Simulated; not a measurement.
# Tl chain started as a zigzag: one chain at several levels of theory, part 4 of 4

Wanted: the relaxed geometry and the open channels of the Tl chain started as a zigzag, by several methods.

DFT PBE, plane waves, PAW; relaxation of a chain's period (the session's first sound run).

So far, conductance of the lead as this run defines it (G₀): 4.00 in steps 3, 5, 7 and 9.

In doubt: warnings of the run leave room for a lower electronic state (steps 2, 4, 6, 11), so energies may not be the lowest and differences between runs may mislead.

### Step 13. Comparing the runs

Times are for 4 threads of Arm Neoverse V2, shared host. The series side by side:

```
no.          level  cell length along the wire (Å)  time  memory (GiB)
  1            PBE                           3.078  31 s          0.59
  2           RPBE                           3.141  36 s           0.6
  3         PBEsol                           3.001  36 s          0.59
  4            LDA                           2.949  28 s          0.55
  5  PBE, NC files                           3.076  99 s           1.1
  6   PBE, no spin                           3.078  11 s          0.53
```

### Step 14. With spin-orbit coupling

This step: DFT PBE, plane waves, fully relativistic PAW; channels of a perfect chain with spin-orbit coupling.

Spin-orbit coupling mixes the spins and splits bands that cross or touch without it, so it can open or close channels. Fully relativistic datasets take the place of the scalar ones. The window is narrow, since spinor matrices are twice as large.

Input file input.yaml:

```yaml
crystal:
  lattice:
    - [9.0, 0.0, 0.0]
    - [0.0, 7.5, 0.0]
    - [0.0, 0.0, 3.0778494499]
  atoms:
    - { symbol: Tl, position: [0.32544377, 0.5, 0.0] }
    - { symbol: Tl, position: [0.67455623, 0.5, 0.5] }
kpoints:
  mp_grid: { grid: [1, 1, 26] }
  band_path: { path: ["Γ", Z], npoints: 60 }
scf:
  occupations: { method: fermi_dirac, width: 0.05 }
hamiltonian:
  xc: pbe
  pseudopotentials: { kind: paw_fr }
output:
  transmission:
    e_range: [-0.42, 0.42]
    de: 0.035
    kmesh: [1, 1]
    reduced_basis: false
    leads: [[0, 0]]
magnetization:
  noncollinear: true
  spin_orbit: true
```

Started as:

```
dft run input.yaml --threads 4 --pin off --max-ram 8192MiB --backend cpu --events-out ev --progress --plain --runs-dir out
```

Numbers of over 12 decimals in the logs are rounded to 6 here.

The program printed:

```text
[...]
non-collinear run that drives no moment, with spin-orbit: no starting moment large enough to seed its density (crystal.atoms[].spin), no starting occupations that ask for one, no magnetisation constraint and no magnetic field, so the semilocal B_xc is pinned to zero
Crystal: 2 atoms, lattice volume = 207.755 Å³
Basis set: ecut = 420 eV, 4049 PW (Γ)
Bands: 34, of which v1, the nominal top of the filled ones, is band 26 counted from 1 (25 counted from 0)
Symmetry: 8 space group operations + 8 with time reversal
[...]
k-points: 14 of 26
Projection manifold: j_resolved (fully-relativistic pseudo-atomic orbitals)
[...]
SCF iter   1: F=—  HF=-22958.982810 eV  |F-HF|=—  |Δ(HF+E_count)|=         —  Δρ=7.41e-3  dr2=3.08e-1  dr2_m=0.00e0 (ungated)  ethr=3.10e-3  |M|=0.00e0 ∫|m|=0.00e0 μB  |m|>n=0.0e0 m-floor=0.0e0 τ_xc=0.0e0  β_m=1.00  ⟨swp⟩=7.6  Hψ=1241  notcnv=0
[...]
spin=Noncollinear: LDOS preconditioning applied to the charge; magnetization (m_x, m_y, m_z) channels mix plain (no charge-response kernel on spin).
SCF iter   2: F=—  HF=-22958.880816 eV  |F-HF|=—  |Δ(HF+E_count)|=   1.02e-1  Δρ=3.54e-3  dr2=2.71e-2  dr2_m=0.00e0 (ungated)  ethr=1.18e-3  |M|=0.00e0 ∫|m|=0.00e0 μB  |m|>n=0.0e0 m-floor=0.0e0 τ_xc=0.0e0  β_m=1.00  ⟨swp⟩=3.1  Hψ=516  notcnv=0  defer=26
[...]
SCF iter   8: F=-22958.886397 eV  HF=-22958.886397 eV  |F-HF|=2.79e-9  |Δ(HF+E_count)|=   3.64e-7  Δρ=1.05e-6  dr2=5.88e-9  dr2_m=0.00e0 (ungated)  ethr=3.85e-10  |M|=0.00e0 ∫|m|=0.00e0 μB  |m|>n=0.0e0 m-floor=0.0e0 τ_xc=0.0e0  ⟨swp⟩=9.1  Hψ=799  notcnv=0
SCF 1 converged in 8 iterations: F = -22958.886397 eV  dr2 = 5.88e-9
[...]
transmission: 4 of 4 steps passed
SCF converged after 8 iterations
Magnetization: |M| = 0.0000 μB,  M = (+0.0000, +0.0000, +0.0000) μB
Absolute magnetization: 0.0000 μB (∫|m|)
  site 0: m = (+0.0000, +0.0000, +0.0000) μB, |m| = 0.0000 μB  (R = 1.27 Å)
  site 1: m = (+0.0000, +0.0000, +0.0000) μB, |m| = 0.0000 μB  (R = 1.27 Å)
Free energy (F): -22958.886397 eV
[...]
Internal energy: -22958.869936 eV  (E = F + TS)
E sigma→0 (E₀):  -22958.878167 eV
Entropy (-TS):   -0.016461 eV (-8.230 meV/atom)
Fermi energy:    0.195099 eV
[...]
--- Band table (eV; the first three rows and the last of 14) ---
  k-point 0: bands = [... 22 lower, -5.9555, -5.9555, -0.6002, -0.6002, -0.1158, -0.1158, 1.4329, 1.4329, ... 4 higher]
  k-point 1: bands = [... 22 lower, -5.9354, -5.9354, -0.5702, -0.5702, -0.0872, -0.0872, 1.4613, 1.4613, ... 4 higher]
  k-point 2: bands = [... 22 lower, -5.8747, -5.8747, -0.4808, -0.4808, -0.0020, -0.0020, 1.5459, 1.5459, ... 4 higher]
  k-point 13: bands = [... 22 lower, -3.4113, -3.4113, -0.6064, -0.6064, -0.6064, -0.6064, 3.3899, 3.3899, ... 4 higher]
--- Transmission ---
  basis      : 595 plane waves across, 4 finite elements along
  points     : 1, standing for a mesh of 1 x 1
[...]
crystal 0  : Tl2, at the sites [0, 0], period 3.0778 Å: whole cells are its period
[...]
filled         : 1.5 meV over the level at which it is neutral
    channels       : 8.000000e0 of both spins
[...]
```

Wall time 7.3 min (4 threads of Arm Neoverse V2, shared host); peak memory 4.5 GiB; 25 min of CPU time.

Numbers from this step:

```yaml
energy_at_zero_smearing: -22958.8782 eV
channels_at_the_energy_nearest_the_fermi_level_both_spins: 8
```

The open channels of the lead, both spins by energy, zero at the Fermi level:

energy (eV), open channels of the lead, both spins and a bar from the least value:
```
   -0.420       6.00 
   -0.385       6.00 
   -0.350       6.00 
   -0.315       6.00 
   -0.280       8.00 ##############################
   -0.245       8.00 ##############################
   -0.210       8.00 ##############################
   -0.175       8.00 ##############################
   -0.140       8.00 ##############################
   -0.105       8.00 ##############################
   -0.070       8.00 ##############################
   -0.035       8.00 ##############################
    0.000       8.00 ##############################
    0.035       8.00 ##############################
    0.070       8.00 ##############################
    0.105       8.00 ##############################
    0.140       8.00 ##############################
    0.175       8.00 ##############################
    0.210       8.00 ##############################
    0.245       8.00 ##############################
    0.280       8.00 ##############################
    0.315       8.00 ##############################
    0.350       8.00 ##############################
    0.385       8.00 ##############################
    0.420       8.00 ##############################
```

The slowest values at each energy, most degenerate partners merged, listed up to 1.5 1/Å. Im kz of the slowest decaying states against energy, zero at the Fermi level:

```
energy (eV)  decay 1 (Å⁻¹)  decay 2 (Å⁻¹)  decay 3 (Å⁻¹)  decay 4 (Å⁻¹)
     -0.420          0.153          0.566          0.849          0.936
     -0.350         0.0916          0.555          0.844          0.926
     -0.315         0.0295          0.550          0.841          0.921
     -0.245          0.538          0.836          0.910           1.08
     -0.175          0.527          0.830          0.900           1.08
     -0.105          0.515          0.825          0.889           1.07
     -0.070          0.508          0.822          0.884           1.06
      0.000          0.496          0.816          0.873           1.06
      0.070          0.483          0.810          0.861           1.05
      0.105          0.476          0.807          0.856           1.05
      0.175          0.462          0.801          0.844           1.04
      0.245          0.448          0.795          0.833           1.03
      0.315          0.433          0.789          0.821           1.02
      0.350          0.425          0.785          0.815           1.02
      0.420          0.409          0.779          0.803           1.01
```

The electronic bands at the labelled points (eV, zero at the Fermi level):

```
  point  band 25  band 26  band 27  band 28  band 29  band 30  band 31  band 32
      Γ    -0.80    -0.80    -0.31    -0.31     1.24     1.24     2.78     2.78
halfway     0.37     0.37     0.81     0.81     2.29     2.29     3.41     3.41
      Z    -0.80    -0.80    -0.80    -0.80     3.19     3.19     3.19     3.19
```

At the computed energy nearest the Fermi level there are 8 spinor channels, and the thermal average gives 4.00 G₀.

### Step 15. A repeat with changed settings: output.transmission.reduced_basis = false

This step: DFT PBE, plane waves, PAW; channels and complex bands of a perfect chain; changed: output.transmission.reduced_basis = false.

The atoms of the run on the perfect lead (PBE) are kept and the input is varied, to see whether the result depends on it. The ELF is not written this time.

input.yaml, the sections that differ from step 14:

```yaml
hamiltonian:
  xc: pbe
output:
  transmission:
    e_range: [-2, 2]
    de: 0.035
    kmesh: [1, 1]
    reduced_basis: false
    leads: [[0, 0]]
  dos: { projected: true, e_range: [-6, 4] }
  write_potential: true
  write_density: true
  volumetric_format: npy
# crystal, kpoints, scf: as in step 14
# magnetization: removed
```

The program printed:

```text
[...]
Crystal: 2 atoms, lattice volume = 207.755 Å³
Basis set: ecut = 420 eV, 4049 PW (Γ)
Bands: 17, of which v1, the nominal top of the filled ones, is band 13 counted from 1 (12 counted from 0)
Symmetry: 8 space group operations
[...]
k-points: 14 of 26
[...]
SCF iter   1: F=—  HF=-22887.248624 eV  |F-HF|=—  |Δ(HF+E_count)|=         —  Δρ=1.55e-3  dr2=1.15e-2  ethr=1.77e-3  ⟨swp⟩=5.9  Hψ=1201  notcnv=0
[...]
SCF iter   7: F=-22887.249253 eV  HF=-22887.249253 eV  |F-HF|=9.13e-9  |Δ(HF+E_count)|=   1.42e-9  Δρ=2.59e-6  dr2=1.41e-8  ethr=3.85e-10  ⟨swp⟩=2.7  Hψ=614  notcnv=0
SCF 1 converged in 7 iterations: F = -22887.249253 eV  dr2 = 1.41e-8
[...]
transmission: 4 of 4 steps passed
[...]
SCF converged after 7 iterations
Free energy (F): -22887.249253 eV
[...]
Internal energy: -22887.235581 eV  (E = F + TS)
E sigma→0 (E₀):  -22887.242417 eV
Entropy (-TS):   -0.013671 eV (-6.836 meV/atom)
Fermi energy:    0.317603 eV
[...]
--- Band table (eV; the first three rows and the last of 14) ---
  k-point 0: bands = [... 9 lower, -10.9308, -7.5865, -6.0519, -0.4916, -0.0528, 1.4223, 2.9597, 3.7371]
  k-point 1: bands = [... 9 lower, -10.9386, -7.5639, -6.0314, -0.4610, -0.0238, 1.4511, 2.9823, 3.7600]
  k-point 2: bands = [... 9 lower, -10.9612, -7.4955, -5.9692, -0.3699, 0.0628, 1.5368, 3.0501, 3.8270]
  k-point 13: bands = [... 9 lower, -10.7963, -3.5022, -3.5022, -0.4682, -0.4682, 3.6850, 3.6850, 3.9001]
--- Transmission ---
  basis      : 595 plane waves across, 4 finite elements along
  points     : 1, standing for a mesh of 1 x 1
[...]
crystal 0  : Tl2, at the sites [0, 0], period 3.0778 Å: whole cells are its period
[...]
filled         : 12.0 meV over the level at which it is neutral
    channels       : 4.000000e0 a spin
[...]
```

Run time: 3.2 min. Hardware: 4 threads; peak memory 3.5 GiB.

Numbers from this step:

```
energy at zero smearing : -22887.2424 eV
```

The open channels of the lead, one spin by energy, zero at the Fermi level:

energy (eV), open channels of the lead, one spin and a bar:
```
   -0.985       0.00 
   -0.915       2.00 ############
   -0.810       2.00 ############
   -0.705       3.00 ##################
   -0.600       3.00 ##################
   -0.495       3.00 ##################
   -0.390       3.00 ##################
   -0.285       4.00 ########################
   -0.215       4.00 ########################
   -0.110       4.00 ########################
   -0.005       4.00 ########################
    0.100       4.00 ########################
    0.205       4.00 ########################
    0.310       4.00 ########################
    0.415       4.00 ########################
    0.485       4.00 ########################
    0.590       4.00 ########################
    0.695       4.00 ########################
    0.800       4.00 ########################
    0.905       4.00 ########################
    1.010       4.00 ########################
    1.115       5.00 ##############################
    1.185       5.00 ##############################
    1.290       5.00 ##############################
    1.395       3.00 ##################
    1.500       3.00 ##################
    1.605       3.00 ##################
    1.710       3.00 ##################
    1.815       3.00 ##################
    1.885       3.00 ##################
```

It took 3.2 min against 33 s for the run it varies, and the conductance is 4.00 G₀ against 4.00 G₀.

The channels at the energy nearest the Fermi level, one spin and conductance of the lead as this run defines it stay within 0.2 % plus 0.001 of the run it varies.

### Step 16. The same system on other settings

This step: DFT PBE, plane waves, PAW; channels and complex bands of a perfect chain; changed: scf.max_iter = 2.

The input of the run on the perfect lead (PBE) is made doubtful on purpose. The ELF is not written this time.

input.yaml: that of step 15 with these lines changed.

```diff
@@ -13,2 +13,3 @@
   occupations: { method: fermi_dirac, width: 0.05 }
+  max_iter: 2
 hamiltonian:
@@ -20,3 +21,3 @@
     kmesh: [1, 1]
-    reduced_basis: false
+    reduced_basis: true
     leads: [[0, 0]]
```

The program printed:

```text
Engine: dft, aarch64-unknown-linux-gnu
Pseudopotentials: kind: paw
Pseudopotential: Tl, paw, valence charge 13, recommended cutoff 420 eV (normal), Tl.paw
Functional definition: PBE
  parameter kappa = 0.804
  parameter beta = 0.066725
  exchange = pbe_x(kappa = kappa, mu = beta*pi^2/3)
  correlation = pbe_c(beta = beta)
Crystal: 2 atoms, lattice volume = 207.755 Å³
Basis set: ecut = 420 eV, 4049 PW (Γ)
Bands: 17, of which v1, the nominal top of the filled ones, is band 13 counted from 1 (12 counted from 0)
Symmetry: 8 space group operations
Space group: Pmma (ITA 51), of the structure as read, at distance tolerance 5.9e-5 Å
k-points: 14 of 26
Non-local potential: Tl, projectors of the file, l = 0: 2, l = 1: 2, l = 2: 2, l = 3: 1
PAW form: soft (Blöchl's): semilocal exchange-correlation on the pseudo side does not see the compensation charge
PAW one-centre angular grid: Tl, 590 points (default); XC on 64 Gauss nodes
Initial density: superposition of atomic densities (neutral atoms: chi_scale 0, normalization atom), corrected by the library's trained network
Initial wavefunctions: pseudopotential atomic-orbital guess
Functional: x = pbe(κ = 0.804, μ = 0.219515), c = pbe(β = 0.066725)
SCF iter   1: F=—  HF=-22887.248651 eV  |F-HF|=—  |Δ(HF+E_count)|=         —  Δρ=1.55e-3  dr2=1.17e-2  ethr=1.77e-3  ⟨swp⟩=4.6  Hψ=2617  notcnv=0
preconditioner: auto → LDOS  [insulator: Δε(μ)=0.179 eV  Ē_g=12.103 eV  σ=0.050 eV  W_gap=0.71  n_scr=20 (ndim 8)  ℏωp=13.1 eV  f_vac=0.539  D(μ)=1.47/eV (n_scr^D=8)  ε∞_Penn≈2.2  β→1.0]
SCF iter   2: F=—  HF=-22887.250236 eV  |F-HF|=—  |Δ(HF+E_count)|=   1.59e-3  Δρ=1.16e-3  dr2=6.33e-3  ethr=4.50e-5  ⟨swp⟩=3.6  Hψ=1466  notcnv=0
Error: did not converge after 2 iterations: dr2 = 6.33e-3 (threshold 1.00e-7), under the density mixer `msr1`, which `scf.mixing.algorithm: auto` chose by the deck's other keys (type `scf.mixing.algorithm: msr1` to keep it); raise `scf.max_iter`, which need not help a stalled SCF, or adjust the mixing (`scf.mixing`) or, under a smearing, its width (`scf.occupations.width`, in either direction: another width is another result); this SCF holds its density and magnetisation to the symmetry operations that it keeps, and cannot end on a state that breaks one of them: if the state sought breaks one, re-run with `crystal.symmetry.detect: [rest of the remark cut]
```

Elapsed: 0.56 s, on 4 threads; peak memory 0.39 GiB.

No converged result was reached; the numbers in the log don't describe the system.

The program's message: “Error: did not converge after 2 iterations: dr2 = 6.33e-3 (threshold 1.00e-7), under the density mixer `msr1`, which `scf.mixing.algorithm: auto` chose by the deck's other keys (type `scf.mixing.algor …”

The fault put into the input: too few SCF iterations (scf.max_iter = 2).

### Step 17. Outcome

```json
{
 "cell length, PBE": "3.078 Å",
 "cell length, RPBE": "3.141 Å",
 "cell length, PBEsol": "3.001 Å",
 "cell length, LDA": "2.949 Å",
 "cell length, PBE, NC files": "3.076 Å",
 "cell length, PBE, no spin": "3.078 Å",
 "conductance, PBE": "4.00 G₀",
 "conductance, RPBE": "4.00 G₀",
 "conductance, PBEsol": "4.00 G₀",
 "conductance, LDA": "4.00 G₀",
 "conductance, with spin-orbit coupling": "4.00 G₀"
}
```

**Reading.** Under PBE the cell's length is 3.08 Å, no moment survives, and it is a metal with 4 channels a spin next to the Fermi level, 4.00 G₀ at 300 K. The cell's length spans 6.5 % over the functionals, shortest under LDA and longest under RPBE. A perfect wire passes every open channel, so the conductance counts half a G₀ for each forward-moving state at the Fermi level, spin by spin. At the relaxed period it forms two rows 3.14 Å apart, with 3.50 Å between atoms of unlike rows and 3.08 Å along a row: two rows, each more tightly bound in itself than to the other. Transport is coherent and elastic here: the atoms are frozen, so scattering by vibrations plays no part.

[Logs are printed without paths, hosts, clocks, repeated set-up lines and the standing remarks that a program may print on its own settings, such as how far it seeks lower states.]

[Hosts, paths, dates, database ids (printed as entryN), source tags and the programs' standing remarks are cut or masked in the printed files.]
